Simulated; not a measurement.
# Sn wire along [100], 37 atoms a period, H-terminated: bands by functional and under strain

Wanted: the relaxed geometry and the bands of the Sn wire along [100], 37 atoms a period, H-terminated.

Method: DFT PBE, plane waves, PAW; relaxation of a wire's period; PAW set soft_1, in the first sound run; inputs show where later runs differ.

**1. The starting structure**

The cell holds 65 atoms: 37 Sn and 28 H. Its edges and angles: a = 22.121 Å, b = 22.121 Å, c = 6.650 Å, α = 90.0°, β = 90.0°, γ = 90.0°. Vacuum lies along a and b. The structure's axis is c.

**2. The relaxed wire**

Band widths follow the bond lengths, so the wire is relaxed first. The atoms and the third cell vector are free; the box across stays fixed as vacuum. A Fermi-Dirac smearing is set since the result may be a metal. The pressure printed is a third of the stress's trace over the whole box, vacuum included; only the stress along the axis is relaxed.

input.yaml reads:

```yaml
crystal:
  lattice:
    - [22.121, 0.0, 0.0]
    - [0.0, 22.121, 0.0]
    - [0.0, 0.0, 6.65]
  atoms:
    - { symbol: Sn, position: [0.199374484, 0.499993805, 0.0] }
    - { symbol: Sn, position: [0.349684145, 0.349684145, 0.0] }
    - { symbol: Sn, position: [0.349684145, 0.650303466, 0.0] }
    - { symbol: Sn, position: [0.499993805, 0.199374484, 0.0] }
    - { symbol: Sn, position: [0.499993805, 0.499993805, 0.0] }
    - { symbol: Sn, position: [0.499993805, 0.800613126, 0.0] }
    - { symbol: Sn, position: [0.650303466, 0.349684145, 0.0] }
    - { symbol: Sn, position: [0.650303466, 0.650303466, 0.0] }
    - { symbol: Sn, position: [0.800613126, 0.499993805, 0.0] }
    - { symbol: H, position: [0.228854934, 0.228854934, 0.098065719] }
    - { symbol: H, position: [0.771132677, 0.771132677, 0.098065719] }
    - { symbol: H, position: [0.153700104, 0.454319425, 0.151934281] }
    - { symbol: H, position: [0.454319425, 0.153700104, 0.151934281] }
    - { symbol: H, position: [0.545668186, 0.846287507, 0.151934281] }
    - { symbol: H, position: [0.846287507, 0.545668186, 0.151934281] }
    - { symbol: Sn, position: [0.274529315, 0.274529315, 0.25] }
    - { symbol: Sn, position: [0.274529315, 0.575148636, 0.25] }
    - { symbol: Sn, position: [0.424838975, 0.424838975, 0.25] }
    - { symbol: Sn, position: [0.424838975, 0.725458296, 0.25] }
    - { symbol: Sn, position: [0.575148636, 0.274529315, 0.25] }
    - { symbol: Sn, position: [0.575148636, 0.575148636, 0.25] }
    - { symbol: Sn, position: [0.725458296, 0.424838975, 0.25] }
    - { symbol: Sn, position: [0.725458296, 0.725458296, 0.25] }
    - { symbol: H, position: [0.153700104, 0.395358525, 0.348065719] }
    - { symbol: H, position: [0.153700104, 0.695977846, 0.348065719] }
    - { symbol: H, position: [0.304009764, 0.846287507, 0.348065719] }
    - { symbol: H, position: [0.395358525, 0.153700104, 0.348065719] }
    - { symbol: H, position: [0.604629085, 0.846287507, 0.348065719] }
    - { symbol: H, position: [0.695977846, 0.153700104, 0.348065719] }
    - { symbol: H, position: [0.846287507, 0.304009764, 0.348065719] }
    - { symbol: H, position: [0.846287507, 0.604629085, 0.348065719] }
    - { symbol: Sn, position: [0.199374484, 0.349684145, 0.5] }
    - { symbol: Sn, position: [0.199374484, 0.650303466, 0.5] }
    - { symbol: Sn, position: [0.349684145, 0.199374484, 0.5] }
    - { symbol: Sn, position: [0.349684145, 0.499993805, 0.5] }
    - { symbol: Sn, position: [0.349684145, 0.800613126, 0.5] }
    - { symbol: Sn, position: [0.499993805, 0.349684145, 0.5] }
    - { symbol: Sn, position: [0.499993805, 0.650303466, 0.5] }
    - { symbol: Sn, position: [0.650303466, 0.199374484, 0.5] }
    - { symbol: Sn, position: [0.650303466, 0.499993805, 0.5] }
    - { symbol: Sn, position: [0.650303466, 0.800613126, 0.5] }
    - { symbol: Sn, position: [0.800613126, 0.349684145, 0.5] }
    - { symbol: Sn, position: [0.800613126, 0.650303466, 0.5] }
    - { symbol: H, position: [0.153700104, 0.304009764, 0.651934281] }
    - { symbol: H, position: [0.153700104, 0.604629085, 0.651934281] }
    - { symbol: H, position: [0.304009764, 0.153700104, 0.651934281] }
    - { symbol: H, position: [0.395358525, 0.846287507, 0.651934281] }
    - { symbol: H, position: [0.604629085, 0.153700104, 0.651934281] }
    - { symbol: H, position: [0.695977846, 0.846287507, 0.651934281] }
    - { symbol: H, position: [0.846287507, 0.395358525, 0.651934281] }
    - { symbol: H, position: [0.846287507, 0.695977846, 0.651934281] }
    - { symbol: Sn, position: [0.274529315, 0.424838975, 0.75] }
    - { symbol: Sn, position: [0.274529315, 0.725458296, 0.75] }
    - { symbol: Sn, position: [0.424838975, 0.274529315, 0.75] }
    - { symbol: Sn, position: [0.424838975, 0.575148636, 0.75] }
    - { symbol: Sn, position: [0.575148636, 0.424838975, 0.75] }
    - { symbol: Sn, position: [0.575148636, 0.725458296, 0.75] }
    - { symbol: Sn, position: [0.725458296, 0.274529315, 0.75] }
    - { symbol: Sn, position: [0.725458296, 0.575148636, 0.75] }
    - { symbol: H, position: [0.153700104, 0.545668186, 0.848065719] }
    - { symbol: H, position: [0.454319425, 0.846287507, 0.848065719] }
    - { symbol: H, position: [0.545668186, 0.153700104, 0.848065719] }
    - { symbol: H, position: [0.846287507, 0.454319425, 0.848065719] }
    - { symbol: H, position: [0.228854934, 0.771132677, 0.901934281] }
    - { symbol: H, position: [0.771132677, 0.228854934, 0.901934281] }
kpoints:
  mp_grid: { grid: [1, 1, 13] }
scf:
  occupations: { method: fermi_dirac, width: 0.05 }
hamiltonian:
  xc: pbe
  pseudopotentials: { kind: paw, paw: { folder: soft_1 } }
relax:
  cell: { fix: [a, b, alpha, beta, gamma] }
  max_steps: 45
  f_tol: 0.03
```

Started as:

```bash
dft run input.yaml --threads 16 --pin off --max-ram 61440MiB --backend cuda --events-out ev --progress --plain --runs-dir out --max-vram 78GiB
```

Numbers of over 12 decimals in the logs are rounded to 6 here.

Log:

```text
Engine: dft, aarch64-unknown-linux-gnu
Pseudopotentials: kind: paw
Pseudopotential: Sn, paw, valence charge 14, recommended cutoff 420 eV (normal), soft_1/Sn.paw
Pseudopotential: H, paw, valence charge 1, recommended cutoff 420 eV (normal), soft_1/H.paw
Functional definition: PBE
  parameter kappa = 0.804
  parameter beta = 0.066725
  exchange = pbe_x(kappa = kappa, mu = beta*pi^2/3)
  correlation = pbe_c(beta = beta)
[...]
Crystal: 65 atoms, lattice volume = 3254.102 Å³
Basis set: ecut = 420 eV, 63583 PW (Γ), exchange–correlation on 300×300×90 points (8 copies of the dense FFT grid, shifted against one another)
Bands: 338, of which v1, the nominal top of the filled ones, is band 273 counted from 1 (272 counted from 0)
Symmetry: 8 space group operations
Space group: P-42m (ITA 111), of the structure as read, at distance tolerance 1.5e-4 Å
k-points: 7 of 13
Non-local potential: Sn, projectors of the file, l = 0: 2, l = 1: 2, l = 2: 2, l = 3: 1
Non-local potential: H, projectors of the file, l = 0: 2, l = 1: 1
PAW form: soft (Blöchl's): semilocal exchange-correlation on the pseudo side does not see the compensation charge
PAW one-centre angular grid: Sn, 590 points (default); XC on 64 Gauss nodes
PAW one-centre angular grid: H, 110 points (default); XC on 64 Gauss nodes
Initial density: superposition of atomic densities (neutral atoms: chi_scale 0, normalization atom)
Initial wavefunctions: pseudopotential atomic-orbital guess
[...]
Functional: x = pbe(κ = 0.804, μ = 0.219515), c = pbe(β = 0.066725)
SCF iter   1: F=—  HF=-223338.555423 eV  |F-HF|=—  |Δ(HF+E_count)|=         —  Δρ=2.88e-2  dr2=2.94e1  ethr=3.10e-3  ⟨swp⟩=6.3  Hψ=9981  notcnv=0  defer=142
preconditioner: auto → Resta (q_TF=auto, 2.026 Å⁻¹)  ε∞=2.3  [insulator: Δε(μ)=0.612 eV  Ē_g=7.684 eV  σ=0.050 eV  W_gap=1.00  n_scr=444 (ndim 8)  ℏωp=8.6 eV  f_vac=0.462  D(μ)=0.02/eV (n_scr^D=0)  ε∞_Penn≈2.3  vacuum switching on, ρ_ref=4.3e-3 e/Å³]
SCF iter   2: F=—  HF=-223332.147699 eV  |F-HF|=—  |Δ(HF+E_count)|=    6.41e0  Δρ=1.17e-2  dr2=7.50e0  ethr=3.10e-3  ⟨swp⟩=2.3  Hψ=3200  notcnv=0  defer=369
[...]
SCF iter  11: F=-223330.742115 eV  HF=-223330.742115 eV  |F-HF|=4.81e-8  |Δ(HF+E_count)|=   7.66e-7  Δρ=8.66e-7  dr2=5.16e-8  ethr=1.83e-11  ⟨swp⟩=3.3  Hψ=8682  notcnv=0
SCF 1 converged in 11 iterations: F = -223330.742115 eV  dr2 = 5.16e-8
  greatest PAW one-centre occupation: 0.991 electrons in one spin orbital (limit 2), on the Sn atom at site 40 (counted from 0), in its partial waves of l = 2
relax step   1: F+E_penalty+E_count = -223330.74211492 eV  Δ(F+E_penalty+E_count) = +0.000e0 eV  max|allowed force component| = 1.666e-1 eV/Å  Δτ_max = 0.0000 Å  P = -0.317 GPa  Ω = 3254.102 Å³  fix = [a, b, alpha, beta, gamma]  reactions: a -0.350, b -0.350 GPa  (11 SCF iters, dr2 threshold 1.00e-7 eV, accepted)
[...]
Crystal: 65 atoms, lattice volume = 3250.277 Å³
Basis set: ecut = 420 eV, 63471 PW (Γ), exchange–correlation on 300×300×90 points (8 copies of the dense FFT grid, shifted against one another)
[...]
preconditioner: auto → Resta (q_TF=auto, 2.027 Å⁻¹)  ε∞=1.6  [insulator: Δε(μ)=1.018 eV  Ē_g=18.949 eV  σ=0.050 eV  W_gap=1.00  n_scr=444 (ndim 8)  ℏωp=15.2 eV  f_vac=0.508  D(μ)=0.00/eV (n_scr^D=0)  ε∞_Penn≈1.6  vacuum switching on, ρ_ref=2.6e-2 e/Å³]
[...]
SCF 2 converged in 9 iterations: F = -223330.654680 eV  dr2 = 1.12e-7
  greatest PAW one-centre occupation: 0.991 electrons in one spin orbital (limit 2), on the Sn atom at site 4 (counted from 0), in its partial waves of l = 2
relax step   2: F+E_penalty+E_count = -223330.65468030 eV  Δ(F+E_penalty+E_count) = +8.743e-2 eV  max|allowed force component| = 7.351e-1 eV/Å  Δτ_max = 0.1913 Å  P = +0.242 GPa  Ω = 3250.277 Å³  energy of the carried Pulay correction = +3.736e-4 eV  fix = [a, b, alpha, beta, gamma]  (9 SCF iters, dr2 threshold 1.74e-6 eV, rejected (line search))
[...]
Crystal: 65 atoms, lattice volume = 3255.616 Å³
[...]
SCF 3 converged in 12 iterations: F = -223330.969127 eV  dr2 = 6.48e-11
[...]
relax step   3: F+E_penalty+E_count = -223330.96912716 eV  Δ(F+E_penalty+E_count) = -2.270e-1 eV  max|allowed force component| = 5.835e-2 eV/Å  Δτ_max = 0.0931 Å  P = -0.097 GPa  Ω = 3255.616 Å³  energy of the carried Pulay correction = -1.478e-4 eV  fix = [a, b, alpha, beta, gamma]  reactions: a -0.121, b -0.121 GPa  (12 SCF iters, accepted)
[...]
relax step   4: F+E_penalty+E_count = -223331.02997173 eV  Δ(F+E_penalty+E_count) = -6.084e-2 eV  max|allowed force component| = 4.535e-2 eV/Å  Δτ_max = 0.0852 Å  P = -0.016 GPa  Ω = 3264.422 Å³  energy of the carried Pulay correction = -1.006e-3 eV  fix = [a, b, alpha, beta, gamma]  reactions: a -0.021, b -0.021 GPa  (8 SCF iters, dr2 threshold 2.13e-7 eV, accepted)
[...]
relax step   5: F+E_penalty+E_count = -223331.10306005 eV  Δ(F+E_penalty+E_count) = -7.309e-2 eV  max|allowed force component| = 3.608e-2 eV/Å  Δτ_max = 0.1500 Å  P = +0.003 GPa  Ω = 3263.089 Å³  energy of the carried Pulay correction = -8.760e-4 eV  fix = [a, b, alpha, beta, gamma]  reactions: a -0.003, b -0.003 GPa  (9 SCF iters, dr2 threshold 1.29e-7 eV, accepted)
[...]
relax step   6: F+E_penalty+E_count = -223331.12997269 eV  Δ(F+E_penalty+E_count) = -2.691e-2 eV  max|allowed force component| = 1.372e-1 eV/Å  Δτ_max = 0.1920 Å  P = -0.039 GPa  Ω = 3266.121 Å³  energy of the carried Pulay correction = -1.171e-3 eV  fix = [a, b, alpha, beta, gamma]  reactions: a -0.029, b -0.029 GPa  (9 SCF iters, dr2 threshold 8.14e-8 eV, accepted)
[...]
relax step   7: F+E_penalty+E_count = -223331.12702211 eV  Δ(F+E_penalty+E_count) = +2.951e-3 eV  max|allowed force component| = 7.349e-2 eV/Å  Δτ_max = 0.0882 Å  P = +0.034 GPa  Ω = 3257.916 Å³  energy of the carried Pulay correction = -3.721e-4 eV  fix = [a, b, alpha, beta, gamma]  (7 SCF iters, dr2 threshold 1.18e-6 eV, rejected (line search))
[...]
relax step   8: F+E_penalty+E_count = -223331.14747606 eV  Δ(F+E_penalty+E_count) = -1.750e-2 eV  max|allowed force component| = 1.034e-2 eV/Å  Δτ_max = 0.0389 Å  P = +0.005 GPa  Ω = 3259.980 Å³  energy of the carried Pulay correction = -5.733e-4 eV  fix = [a, b, alpha, beta, gamma]  reactions: a +0.004, b +0.004 GPa  (11 SCF iters, accepted)
[...]
relax step   9: F+E_penalty+E_count = -223331.14802457 eV  Δ(F+E_penalty+E_count) = -5.485e-4 eV  max|allowed force component| = 1.034e-2 eV/Å  Δτ_max = 0.0000 Å  P = +0.005 GPa  Ω = 3259.980 Å³  fix = [a, b, alpha, beta, gamma]  reactions: a +0.004, b +0.004 GPa  stress off target by 6.99e-3 GPa on what of the cell is left free  SCF on the basis re-selected at this cell (its energy is not comparable with the rows above)  (6 SCF iters)
[...]
- { symbol: Sn, position: [0.649088, 0.350912, -0.00105908] }
    - { symbol: Sn, position: [0.649088, 0.649088, 0.00105908] }
    - { symbol: Sn, position: [0.796837, 0.5, 4.646079205083859e-19] }
    - { symbol: H, position: [0.231181, 0.231181, 0.103375] }
    - { symbol: H, position: [0.768819, 0.768819, 0.103375] }
    - { symbol: H, position: [0.156259, 0.455485, 0.147119] }
    - { symbol: H, position: [0.455485, 0.156259, 0.147119] }
    - { symbol: H, position: [0.544515, 0.843741, 0.147119] }
    - { symbol: H, position: [0.843741, 0.544515, 0.147119] }
    - { symbol: Sn, position: [0.276801, 0.276801, 0.252990] }
    - { symbol: Sn, position: [0.275771, 0.575166, 0.249341] }
    - { symbol: Sn, position: [0.425320, 0.425320, 0.251146] }
    - { symbol: Sn, position: [0.424834, 0.724229, 0.249341] }
    - { symbol: Sn, position: [0.575166, 0.275771, 0.249341] }
    - { symbol: Sn, position: [0.574680, 0.574680, 0.251146] }
    - { symbol: Sn, position: [0.724229, 0.424834, 0.249341] }
    - { symbol: Sn, position: [0.723199, 0.723199, 0.252990] }
    - { symbol: H, position: [0.145738, 0.382892, 0.398928] }
    - { symbol: H, position: [0.168773, 0.705936, 0.315162] }
    - { symbol: H, position: [0.294064, 0.831227, 0.315162] }
    - { symbol: H, position: [0.382892, 0.145738, 0.398928] }
    - { symbol: H, position: [0.617108, 0.854262, 0.398928] }
    - { symbol: H, position: [0.705936, 0.168773, 0.315162] }
    - { symbol: H, position: [0.831227, 0.294064, 0.315162] }
    - { symbol: H, position: [0.854262, 0.617108, 0.398928] }
    - { symbol: Sn, position: [0.203150, 0.344243, 0.520210] }
    - { symbol: Sn, position: [0.203150, 0.655757, 0.479790] }
    - { symbol: Sn, position: [0.344243, 0.203150, 0.520210] }
    - { symbol: Sn, position: [0.349894, 0.5, 0.5] }
    - { symbol: Sn, position: [0.344243, 0.796850, 0.479790] }
    - { symbol: Sn, position: [0.5, 0.349894, 0.5] }
    - { symbol: Sn, position: [0.5, 0.650106, 0.5] }
    - { symbol: Sn, position: [0.655757, 0.203150, 0.479790] }
    - { symbol: Sn, position: [0.650106, 0.5, 0.5] }
    - { symbol: Sn, position: [0.655757, 0.796850, 0.520210] }
    - { symbol: Sn, position: [0.796850, 0.344243, 0.479790] }
    - { symbol: Sn, position: [0.796850, 0.655757, 0.520210] }
    - { symbol: H, position: [0.168773, 0.294064, 0.684838] }
    - { symbol: H, position: [0.145738, 0.617108, 0.601072] }
    - { symbol: H, position: [0.294064, 0.168773, 0.684838] }
    - { symbol: H, position: [0.382892, 0.854262, 0.601072] }
    - { symbol: H, position: [0.617108, 0.145738, 0.601072] }
    - { symbol: H, position: [0.705936, 0.831227, 0.684838] }
    - { symbol: H, position: [0.854262, 0.382892, 0.601072] }
    - { symbol: H, position: [0.831227, 0.705936, 0.684838] }
    - { symbol: Sn, position: [0.275771, 0.424834, 0.750659] }
    - { symbol: Sn, position: [0.276801, 0.723199, 0.747010] }
    - { symbol: Sn, position: [0.424834, 0.275771, 0.750659] }
    - { symbol: Sn, position: [0.425320, 0.574680, 0.748854] }
    - { symbol: Sn, position: [0.574680, 0.425320, 0.748854] }
    - { symbol: Sn, position: [0.575166, 0.724229, 0.750659] }
    - { symbol: Sn, position: [0.723199, 0.276801, 0.747010] }
    - { symbol: Sn, position: [0.724229, 0.575166, 0.750659] }
    - { symbol: H, position: [0.156259, 0.544515, 0.852881] }
    - { symbol: H, position: [0.455485, 0.843741, 0.852881] }
    - { symbol: H, position: [0.544515, 0.156259, 0.852881] }
    - { symbol: H, position: [0.843741, 0.455485, 0.852881] }
    - { symbol: H, position: [0.231181, 0.768819, 0.896625] }
    - { symbol: H, position: [0.768819, 0.231181, 0.896625] }
```

The job ended after 22 s (1 × NVIDIA GB200 with 16 threads of Arm Neoverse V2, shared host; peak memory 1.9 GiB; 2 min of CPU time).

Relaxation path:

| step | energy less that of the first step (eV) | largest force component (eV/Å) | pressure (GPa) | volume (Å³) |
| --- | --- | --- | --- | --- |
| 1 | 0.0000 | 0.1666 | -0.32 | 3254.10 |
| 2 | 0.0874 | 0.7351 | 0.24 | 3250.28 |
| 3 | -0.2270 | 0.0584 | -0.10 | 3255.62 |
| 4 | -0.2879 | 0.0454 | -0.02 | 3264.42 |
| 5 | -0.3609 | 0.0361 | 0.00 | 3263.09 |
| 6 | -0.3879 | 0.1372 | -0.04 | 3266.12 |
| 7 | -0.3849 | 0.0735 | 0.03 | 3257.92 |
| 8 | -0.4054 | 0.0103 | 0.00 | 3259.98 |
| 9 | -0.4059 | 0.0103 | 0.01 | 3259.98 |

Relaxation steps 2, 7 were tried and not accepted.

The run keeps the 8 symmetry operations that it works with, so distortions that break them were not tested.

| cell as run | before | after | change |
| --- | --- | --- | --- |
| c (Å) | 6.650 | 6.662 | +0.2 % |

The atoms that moved most (Å, along periodic axes as changes of fractional coordinates times the final cell, across vacuum about the mean position):

| atom | dx | dy | dz | length |
| --- | --- | --- | --- | --- |
| H48 | 0.276 | -0.176 | -0.339 | 0.471 |
| H45 | -0.176 | 0.276 | -0.339 | 0.471 |
| H28 | 0.276 | 0.176 | 0.339 | 0.471 |
| H31 | 0.176 | 0.276 | 0.339 | 0.471 |
| H27 | -0.276 | -0.176 | 0.339 | 0.471 |
| H24 | -0.176 | -0.276 | 0.339 | 0.471 |
| H50 | 0.176 | -0.276 | -0.339 | 0.471 |
| H47 | -0.276 | 0.176 | -0.339 | 0.471 |

This step gave:

```yaml
cell_length_along_the_wire: 6.662 Å
```

The cell's length comes to 6.662 Å with spin left out.

(Part 1 of 3 ends here.)

[Logs are printed without paths, hosts, clocks, repeated set-up lines and the standing remarks that a program may print on its own settings, such as how far it seeks lower states.]

[Hosts, paths, dates, database ids (printed as entryN), source tags and the programs' standing remarks are cut or masked in the printed files.]
